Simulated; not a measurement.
# GaP (model cell, started as rocksalt type): phonon inputs changed

Wanted: the effect of changed and faulty phonon settings on GaP (model cell, started as rocksalt type).

Program: an electronic-structure code. Level of theory: DFT PBEsol, scalar-relativistic, plane waves, PAW. Results are calculated unless marked as measured.

The structure was built from a prototype and need not be the compound's stable phase.

**1. The starting structure**

Symmetry: Fm-3m, No. 225, cubic system. Conventional cell: a = 5.090 Å, b = 5.090 Å, c = 5.090 Å, α = 90.00°, β = 90.00°, γ = 90.00°. Nearest to Ga lie 6 P at 2.54 Å. Nearest to P lie 6 Ga at 2.54 Å. Farther neighbours are not listed.

**2. Modes at Γ**

The cell comes from relaxations at this level that are not shown. The zone centre comes first: it holds the modes that light can see, as far as symmetry allows. No field response is asked, since the mesh shows no gap.

The input, input.yaml:

```yaml
crystal:
  lattice:
    - [0.0, 2.544912232, 2.544912232]
    - [2.544912232, 0.0, 2.544912232]
    - [2.544912232, 2.544912232, 0.0]
  atoms:
    - { symbol: Ga, position: [0.0, 0.0, 0.0] }
    - { symbol: P, position: [0.5, 0.5, 0.5] }
kpoints:
  mp_grid: { grid: [12, 12, 12] }
hamiltonian:
  xc: pbesol
scf:
  occupations: { method: methfessel_paxton, width: 0.15 }
output:
  eigenvalues: true
phonons:
  method: dfpt
```

Command:

```bash
$ dft run input.yaml --threads 4 --pin off --max-ram 7168MiB --backend cpu --events-out ev --progress --plain --runs-dir out
```

Numbers of over 12 decimals in the logs are rounded to 6 here.

What it wrote:

```text
Engine: dft, aarch64-unknown-linux-gnu
Pseudopotentials: kind: paw
Pseudopotential: Ga, paw, valence charge 13, recommended cutoff 420 eV (normal), Ga.paw
Pseudopotential: P, paw, valence charge 5, recommended cutoff 420 eV (normal), P.paw
Functional definition: PBEsol
  exchange = pbesol_x
  correlation = pbesol_c
Crystal: 2 atoms, lattice volume = 32.965 Å³
Basis set: ecut = 420 eV, 645 PW (Γ), exchange–correlation on 50×50×50 points (8 copies of the dense FFT grid, shifted against one another)
Bands: 13, of which v1, the nominal top of the filled ones, is band 9 counted from 1 (8 counted from 0)
Symmetry: 48 space group operations
k-points: 163 of 1728 (irreducible under 8 space group operations, time reversal used)
Non-local potential: Ga, projectors of the file, l = 0: 2, l = 1: 2, l = 2: 3, l = 3: 1
Non-local potential: P, projectors of the file, l = 0: 2, l = 1: 2, l = 2: 2
PAW form: soft (Blöchl's): semilocal exchange-correlation on the pseudo side does not see the compensation charge
PAW frozen core: Ga, regenerated for the run's functional, and the local potential with it (the file was generated under x = pbe(κ = 0.804, μ = 0.219515), c = pbe(β = 0.066725))
PAW frozen core: P, regenerated for the run's functional, and the local potential with it (the file was generated under x = pbe(κ = 0.804, μ = 0.219515), c = pbe(β = 0.066725))
PAW one-centre angular grid: Ga, 590 points (default); XC on 64 Gauss nodes
PAW one-centre angular grid: P, 110 points (default); XC on 64 Gauss nodes
Initial density: superposition of atomic densities (neutral atoms: chi_scale 0, normalization atom), corrected by the library's trained network
Initial wavefunctions: pseudopotential atomic-orbital guess
Functional: x = pbesol(κ = 0.804, μ = 0.123457), c = pbesol(β = 0.046)
SCF iter   1: F=—  HF=-4483.376016 eV  |F-HF|=—  |Δ(HF+E_count)|=         —  Δρ=6.82e-3  dr2=1.85e-2  ethr=1.77e-3  ⟨swp⟩=5.3  Hψ=12885  notcnv=0
preconditioner: auto → none  [metal: Δε(μ)=0.075 eV  Ē_g=15.708 eV  σ=0.150 eV  W_gap=0.38  n_scr=8 (ndim 8)  ℏωp=27.4 eV  f_vac=0.000  D(μ)=1.16/eV (n_scr^D=14)  sad-step TF]
SCF iter   2: F=—  HF=-4483.370914 eV  |F-HF|=—  |Δ(HF+E_count)|=   5.10e-3  S|Δr|=    0.00e0  Δρ=4.12e-3  dr2=5.90e-3  ethr=1.03e-4  ⟨swp⟩=1.1  Hψ=3433  notcnv=0
SCF iter   3: F=—  HF=-4483.369891 eV  |F-HF|=—  |Δ(HF+E_count)|=   1.02e-3  S|Δr|=    0.00e0  Δρ=2.21e-3  dr2=9.28e-4  ethr=3.28e-5  ⟨swp⟩=2.0  Hψ=3593  notcnv=0
SCF iter   4: F=—  HF=-4483.369197 eV  |F-HF|=—  |Δ(HF+E_count)|=   6.94e-4  S|Δr|=    0.00e0  Δρ=7.29e-4  dr2=6.60e-5  ethr=5.15e-6  ⟨swp⟩=2.2  Hψ=3337  notcnv=0
SCF iter   5: F=—  HF=-4483.369172 eV  |F-HF|=—  |Δ(HF+E_count)|=   2.56e-5  S|Δr|=    0.00e0  Δρ=3.00e-4  dr2=1.63e-5  ethr=3.67e-7  ⟨swp⟩=2.0  Hψ=3566  notcnv=0
SCF iter   6: F=—  HF=-4483.369162 eV  |F-HF|=—  |Δ(HF+E_count)|=   9.30e-6  S|Δr|=    0.00e0  Δρ=1.29e-4  dr2=2.70e-6  ethr=9.06e-8  ⟨swp⟩=2.0  Hψ=2982  notcnv=0
SCF iter   7: F=—  HF=-4483.369162 eV  |F-HF|=—  |Δ(HF+E_count)|=   1.34e-7  S|Δr|=    0.00e0  Δρ=2.10e-5  dr2=7.21e-8  ethr=1.50e-8  ⟨swp⟩=2.0  Hψ=2995  notcnv=0
SCF iter   8: F=—  HF=-4483.369160 eV  |F-HF|=—  |Δ(HF+E_count)|=   1.87e-6  S|Δr|=    0.00e0  Δρ=1.82e-6  dr2=5.20e-10  ethr=4.01e-10  ⟨swp⟩=2.2  Hψ=3492  notcnv=0
SCF iter   9: F=-4483.369160 eV  HF=-4483.369160 eV  |F-HF|=5.46e-12  |Δ(HF+E_count)|=  2.15e-10  S|Δr|=    0.00e0  Δρ=1.37e-7  dr2=3.32e-12  ethr=1.00e-12  ⟨swp⟩=7.1  Hψ=14242  notcnv=0
SCF 1 converged in 9 iterations: F = -4483.369160 eV  dr2 = 3.32e-12
  greatest PAW one-centre occupation: 0.994 electrons in one spin orbital (limit 2), on the Ga atom at site 0 (counted from 0), in its partial waves of l = 2
DFPT response loops at Γ: preconditioner auto → Kerker (q_TF=auto, 2.467 Å⁻¹) (partly filled bands, converged f_vac=0.000); β = 1.00, the filter's whole step (`scf.mixing.beta` (0.50) is not read by the response loops under this deck's `scf.mixing.preconditioner`; to damp them name `kerker` or `kerker_dos`, under which they read `scf.mixing.beta`, and type it under 1.00, their step now; both keys bind the ground state too); Broyden in place of MSR1
SCF converged after 9 iterations
Stability not checked: this state was not tested for a lower state beside it, because cold or Methfessel-Paxton smearing, or corrected tetrahedra, fill the levels in a way that the test cannot read (fill_not_monotonic; see scf.lower_state_search)
Free energy (F): -4483.369160 eV
Harris-Foulkes:  -4483.369160 eV  (|F-HF|=5.46e-12)
Internal energy: -4483.368406 eV  (E = F + TS)
E sigma→0 (E₀):  -4483.368972 eV
Entropy (-TS):   -0.000754 eV (-0.377 meV/atom)
Fermi energy:    9.719396 eV
--- Per-component energies (eV) ---
  E_band       = -13.062092
  E_kinetic    = 186.171198
  E_local      = -1955.659861  (includes V_loc(G=0)·N_el)
  E_nonlocal   = 459.983593
  E_hartree    = 917.278120
  E_xc         = -129.961379
  E_vxc        = -119.394015  (∫ρ·V_xc dr)
  E_paw        = -2503.503865  (= ΣΔE_a)
  E_vpaw       = -418.719240  (= ΣTr[D̂ρ^β])
  E_aug_tail   = -0.000102  (compensation charges beyond the density's cutoff)
  E_ewald      = -1458.585183
  E_core_change = 0.909074  (= ΣΔE_core)
  E_smearing   = -0.000754  (= −TS)
  E_closure    = 0.000000  (closes the sum)
  Σ components = -4483.369160   (vs F -4483.369160, Δ=0.00e0)
--- Band table (eV; the first three rows and the last of 163) ---
  k-point 0: bands = [... 5 lower, -3.7837, 9.7648, 9.7648, 9.7648, 11.5913, 16.7525, 16.7525, 16.7525]
  k-point 1: bands = [... 5 lower, -3.6753, 8.7279, 9.7525, 9.7525, 12.3575, 16.4517, 16.7876, 16.7876]
  k-point 2: bands = [... 5 lower, -3.3515, 7.0406, 9.7339, 9.7339, 13.1168, 15.7806, 15.7806, 16.1197]
  k-point 162: bands = [... 5 lower, 0.5995, 3.9034, 4.8852, 4.8852, 12.4768, 14.4153, 17.2041, 17.2041]
--- Phonons (Γ-DFPT): 2 representative perturbations + reference, on 163 of 1728 k-points (Σ response iterations 6) ---
  k mesh reduced under 8 symmetry operations, with k and −k counted as one. Each operation leaves every solved perturbation unchanged. A smaller set is not used because it would not reduce the number of displacements times k-points to solve
  ASR residual: 4.946e-5 → 0.000e0 eV/Å²; symmetrization residual: 7.964e-7 eV/Å²
  ASR residual per site (eV/Å²): 3.21e-5 4.95e-5
  Γ frequencies (cm⁻¹): 0.00 0.00 0.00 170.39 170.39 170.39
  non-analytic LO–TO correction: not included (Born effective charges unavailable; polar crystals: no LO–TO splitting at Γ)
```

Wall time 5.4 s (4 threads of Arm Neoverse V2, shared host); peak memory 0.51 GiB.

The column dr2 measures how far the density is from self-consistency, as an energy; F and HF (Harris–Foulkes) agree once it is small.

This step gave:

- volume per atom: 16.48 Å³
- gap on the k-mesh: 0 eV
- sum-rule residual before enforcement: 4.95e-5 eV/Å²
- point group: m-3m
- highest optical mode at the zone centre (no LO-TO term): 170.4 cm⁻¹
- lowest optical zone-centre mode: 170.4 cm⁻¹

Patterns of degenerate modes are one choice out of their space. The modes at Γ (shares of kinetic energy by element, %):

```
mode  frequency (cm⁻¹)  symmetry  Ga %  P %
   1               0.0  acoustic    69   31
   2               0.0  acoustic    69   31
   3               0.0  acoustic    69   31
   4             170.4       T1u    31   69
   5             170.4       T1u    31   69
   6             170.4       T1u    31   69
```

Displacements in mode 5 (170.4 cm⁻¹), the largest set to 1:
```
Ga1  0.00  0.00 -0.44
P2   0.00  0.00  1.00
```

Before it was imposed, the acoustic sum rule was missed by 4.9e-5 eV/Å². Small misses are needed for a sound result but don't prove that mesh and cutoff are converged. The lowest optical mode is real, 170 cm⁻¹.

**3. Response at finite wavevector**

Stability and thermal properties need the whole zone. Linear response on a 4×4×4 q mesh gives force constants as far as a supercell of that size would.

input.yaml, as its differences from that of step 2:

```diff
@@ -18 +18,8 @@
   method: dfpt
+  qmesh: [4, 4, 4]
+  temperatures: { t_max: 1000, t_step: 50 }
+  qpath:
+    path:
+      - [[0.0, 0.0, 0.0], [0.5, 0.0, 0.5], [0.625, 0.25, 0.625]]
+      - [[0.375, 0.375, 0.75], [0.0, 0.0, 0.0], [0.5, 0.5, 0.5], [0.5, 0.25, 0.75], [0.5, 0.0, 0.5]]
+    npoints: 10
```

What it wrote:

```text
[...]
Crystal: 2 atoms, lattice volume = 32.965 Å³
Basis set: ecut = 420 eV, 645 PW (Γ), exchange–correlation on 50×50×50 points (8 copies of the dense FFT grid, shifted against one another)
Bands: 13, of which v1, the nominal top of the filled ones, is band 9 counted from 1 (8 counted from 0)
Symmetry: 48 space group operations
k-points: 72 of 1728
[...]
SCF iter   1: F=—  HF=-4483.376002 eV  |F-HF|=—  |Δ(HF+E_count)|=         —  Δρ=6.82e-3  dr2=1.85e-2  ethr=1.77e-3  ⟨swp⟩=5.4  Hψ=5688  notcnv=0
[...]
SCF iter   9: F=-4483.369160 eV  HF=-4483.369160 eV  |F-HF|=0.00e0  |Δ(HF+E_count)|=  1.89e-10  S|Δr|=    0.00e0  Δρ=1.36e-7  dr2=3.15e-12  ethr=1.00e-12  ⟨swp⟩=7.0  Hψ=6228  notcnv=0
SCF 1 converged in 9 iterations: F = -4483.369160 eV  dr2 = 3.15e-12
[...]
iter 1 solved again at ethr=9.86e-7 eV; its pass at ethr=3.10e-3 eV (dr2=1.78e-4 eV) is discarded
SCF iter   1: F=—  HF=-4483.369161 eV  |F-HF|=—  |Δ(HF+E_count)|=         —  Δρ=2.05e-6  dr2=5.53e-10  ethr=9.86e-7  ⟨swp⟩=2.6  Hψ=7938  notcnv=0
eigensolver tolerance schedule: the retry pair's looser diagonalisation over-reported the residual by 321117.87 of it (diagonalisation noise at an unbounded share of the residual, at the tolerance the schedule requests for it); recorded, not acted on — ethr = c·dr2/N_el stays at c = 1.0e-1
[...]
SCF iter   2: F=—  HF=-4483.369160 eV  |F-HF|=—  |Δ(HF+E_count)|=   9.61e-7  S|Δr|=    0.00e0  Δρ=1.52e-6  dr2=4.36e-10  ethr=3.07e-12  ⟨swp⟩=4.0  Hψ=2436  notcnv=0
[...]
SCF iter   5: F=-4483.369160 eV  HF=-4483.369160 eV  |F-HF|=3.64e-12  |Δ(HF+E_count)|=  9.09e-13  S|Δr|=    0.00e0  Δρ=1.51e-7  dr2=2.85e-12  ethr=1.00e-12  ⟨swp⟩=4.5  Hψ=3289  notcnv=0
SCF 2 converged in 5 iterations: F = -4483.369160 eV  dr2 = 2.85e-12
phonons: the bands overlap, so this run is a metal and interpolates without the dipole-dipole term. If the crystal is really an insulator or semiconductor, its LO-TO splitting is missing
NSCF: frozen V_eff on 72 k-points
[...]
DFPT response loops at q = (0, 0, 0) (fractional): preconditioner auto → Kerker (q_TF=auto, 2.467 Å⁻¹) (partly filled bands, converged f_vac=0.000); β = 1.00, the filter's whole step (`scf.mixing.beta` (0.50) is not read by the response loops under this deck's `scf.mixing.preconditioner`; to damp them name `kerker` or `kerker_dos`, under which they read `scf.mixing.beta`, and type it under 1.00, their step now; both keys bind the ground state too); Broyden in place of MSR1
[...]
SCF converged after 9 iterations
[...]
Free energy (F): -4483.369160 eV
[...]
Internal energy: -4483.368406 eV  (E = F + TS)
E sigma→0 (E₀):  -4483.368972 eV
Entropy (-TS):   -0.000754 eV (-0.377 meV/atom)
Fermi energy:    9.719396 eV
[...]
--- Band table (eV; the first three rows and the last of 72) ---
  k-point 0: bands = [... 5 lower, -3.7837, 9.7648, 9.7648, 9.7648, 11.5913, 16.7525, 16.7525, 16.7525]
  k-point 1: bands = [... 5 lower, -3.6753, 8.7279, 9.7525, 9.7525, 12.3575, 16.4517, 16.7876, 16.7876]
  k-point 2: bands = [... 5 lower, -3.3515, 7.0406, 9.7339, 9.7339, 13.1168, 15.7806, 15.7806, 16.1197]
  k-point 71: bands = [... 5 lower, 0.5995, 3.9034, 4.8852, 4.8852, 12.4768, 14.4153, 17.2041, 17.2041]
--- Phonons (Γ-DFPT): 2 representative perturbations + reference (Σ response iterations 6) ---
  ASR residual: 4.827e-5 → 0.000e0 eV/Å²; symmetrization residual: 8.566e-7 eV/Å²
  ASR residual per site (eV/Å²): 3.26e-5 4.83e-5
  Γ frequencies (cm⁻¹): 0.00 0.00 0.00 170.39 170.39 170.39
--- Phonons (arbitrary-q DFPT): 8 irreducible q on the 4×4×4 mesh ---
  q = [0.0000, 0.0000, 0.0000] (star 1, of the zone-centre solve; hermiticity 7.48e-7, symmetrization 3.20e-12): -0.00 -0.00 0.00 170.39 170.39 170.39
  q = [0.0000, 0.0000, 0.2500] (star 8, 2 solved perturbations on 936 of 1728 k-point pairs; hermiticity 8.21e-7, symmetrization 1.86e-12): 35.30 35.30 102.13 102.13 123.29 223.08
[...]
q = [0.0000, 0.2500, 0.2500] (star 6, 4 solved perturbations in 1608 linear systems a pass and spin channel, the states on 510 of 1728 k-point pairs; hermiticity 1.52e-6, symmetrization 2.87e-13): 40.46 40.46 128.01 143.36 178.74 178.74
[...]
sum rule: each row above includes the acoustic sum rule's correction from the zone centre's row sums; it moved no ω² by more than (0.65 cm⁻¹)²
  mesh force constants: q→R imaginary residual 5.92e-18; ASR residual 4.827e-5 → 0.000e0 eV/Å²; symmetrization residual 2.665e-15 eV/Å²
  interpolated dispersion: 62 rows × 6 modes
  density of states and harmonic sums: on the 24×24×24 q-mesh, interpolated from the force constants of a 4×4×4 supercell (no non-analytic term)
  largest difference from the sums on the solved wave vectors: F 3.31e-2 eV, S 4.01e-5 and C_V 1.18e-5 eV/K
  zero-point energy: 0.054789 eV/cell   skipped modes (ω ≤ 0): 60, of them read as no rigid motion or as one in doubt: 57 (1.276e-1 modes/cell left out, lowest -83.35 cm⁻¹)   left out of the sums: 2.13e-2 of the cell's modes: C_V's classical limit lies that fraction below 3 k_B per atom; for a crystal, a wire or a layer, F and S can be off by more, and a phonons.interpolated_qmesh denser along its periods is the remedy for the sampling
```

Elapsed: 2.6 min, on 4 threads; peak memory 1.9 GiB.

This step gave:

```yaml
sum_rule_residual_before_enforcement: 4.83e-5 eV/Å²
lowest_frequency_on_the_path: -80.64 cm⁻¹
highest_frequency_on_the_path_or_at_a_solved_wavevector: 278.2 cm⁻¹
lowest_mode_on_the_q_mesh_acoustic_modes_at_gamma_apart: 35.3 cm⁻¹
```

Frequencies (cm⁻¹) solved at each irreducible wavevector; negative means imaginary. Frequencies by wavevector, by row:

```
q in reciprocal lattice units  star  mode 1  mode 2  mode 3  mode 4  mode 5  mode 6
                        0 0 0     1       0       0       0   170.4   170.4   170.4
                     0 0 0.25     8    35.3    35.3   102.1   102.1   123.3   223.1
                     0 0 -0.5     4   103.4   103.4   121.4   121.4   171.2   264.4
                  0 0.25 0.25     6    40.5    40.5     128   143.4   178.7   178.7
                  0 0.25 -0.5    24    87.5   113.3   133.6     169   215.3   262.1
                 0 0.25 -0.25    12      51    85.4   130.1   152.3   228.8   230.3
                  0 -0.5 -0.5     3    46.2    46.2     102   212.9   212.9     271
              0.25 -0.5 -0.25     6    93.5    93.5   142.1   209.6   247.4   247.4
```

Symmetry leaves 8 wavevectors to solve. The lowest mode among them, the acoustic zeros apart, lies at q = (0, 0, 0.25) and is real, 35.3 cm⁻¹. Between them the interpolated path dips to 81i cm⁻¹.

[end of part 1 of 2]

[Logs are printed without paths, hosts, clocks, repeated set-up lines and the standing remarks that a program may print on its own settings, such as how far it seeks lower states.]

[Hosts, paths, dates, database ids (printed as entryN), source tags and the programs' standing remarks are cut or masked in the printed files.]
